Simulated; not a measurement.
Below: the Eliashberg function α²F against phonon energy of Zn-Re-Zn stack of (111) layers.

Level of theory: DFT PBE, scalar-relativistic, plane waves, PAW; PAW set soft_1. Run with cutoff 420 eV, 12×12×1 k-mesh, Methfessel-Paxton occupations, smearing width 0.2 eV, 24×24×1 scattering mesh, 3×3×1 q-mesh, PAW set soft 1. Values taken over the cell's volume include its vacuum. The program's warnings: eigensolver not converged and symmetry narrowed by fft grid. No spin–orbit coupling, which matters for Re. The structure is a hand-built model.

The Eliashberg function α²F has structure finer than the step of the table below, so its rows give means over 1 meV, whole bins alone (the curve runs from 0.099 to 25.3 meV). Peaks (meV: height): α²F 12.0: 0.729, 14.2: 0.297, 16.0: 0.446, 22.3: 0.531; Zn 12.0: 0.322, 14.2: 0.229, 16.0: 0.386, 20.6: 0.172, 22.3: 0.242; Re 12.0: 0.407, 22.3: 0.289.

The Eliashberg function α²F by phonon energy; means over each step:

| phonon energy (meV) | α²F | Zn | Re |
| --- | --- | --- | --- |
| 1 | 0.00949 | 0.00372 | 0.00577 |
| 2 | 0.0270 | 0.0101 | 0.0168 |
| 3 | 0.0294 | 0.0105 | 0.0190 |
| 4 | 0.0271 | 0.00841 | 0.0187 |
| 5 | 0.0383 | 0.0104 | 0.0278 |
| 6 | 0.0578 | 0.0151 | 0.0427 |
| 7 | 0.0847 | 0.0228 | 0.0619 |
| 8 | 0.117 | 0.0346 | 0.0826 |
| 9 | 0.146 | 0.0459 | 0.100 |
| 10 | 0.206 | 0.0734 | 0.133 |
| 11 | 0.316 | 0.130 | 0.186 |
| 12 | 0.550 | 0.250 | 0.300 |
| 13 | 0.248 | 0.144 | 0.104 |
| 14 | 0.237 | 0.171 | 0.0656 |
| 15 | 0.185 | 0.156 | 0.0289 |
| 16 | 0.252 | 0.216 | 0.0364 |
| 17 | 0.104 | 0.0790 | 0.0247 |
| 18 | 0.0831 | 0.0625 | 0.0206 |
| 19 | 0.0889 | 0.0653 | 0.0236 |
| 20 | 0.141 | 0.0960 | 0.0455 |
| 21 | 0.205 | 0.134 | 0.0710 |
| 22 | 0.298 | 0.156 | 0.142 |
| 23 | 0.156 | 0.0860 | 0.0700 |
| 24 | 0.0610 | 0.0466 | 0.0145 |

Q: Read off the main features.

Twice the integral of α²F/ω over this curve gives λ = 0.63, half of it from below 11.8 meV. Distinct peaks of the Eliashberg function α²F (α²F) stand at 12.0, 14.2, 16.0 and 22.3 meV; the one at 12.0 meV is strongest. λ = 2∫α²F(ω)/ω dω weights soft modes most: the lower half of the spectrum holds 45 % of the area but 63 % of λ.

Run time: 6.1 min on 4 threads of Arm Neoverse V2, shared host (DFPT phonons and electron-phonon coupling, PBE, Zn2Re, 3 atoms, k-mesh 12×12×1, cutoff 420 eV, q-mesh 3×3×1, dense mesh 24×24×1).

[Hosts, paths, dates, database ids (printed as entryN), source tags and the programs' standing remarks are cut or masked in the printed files.]
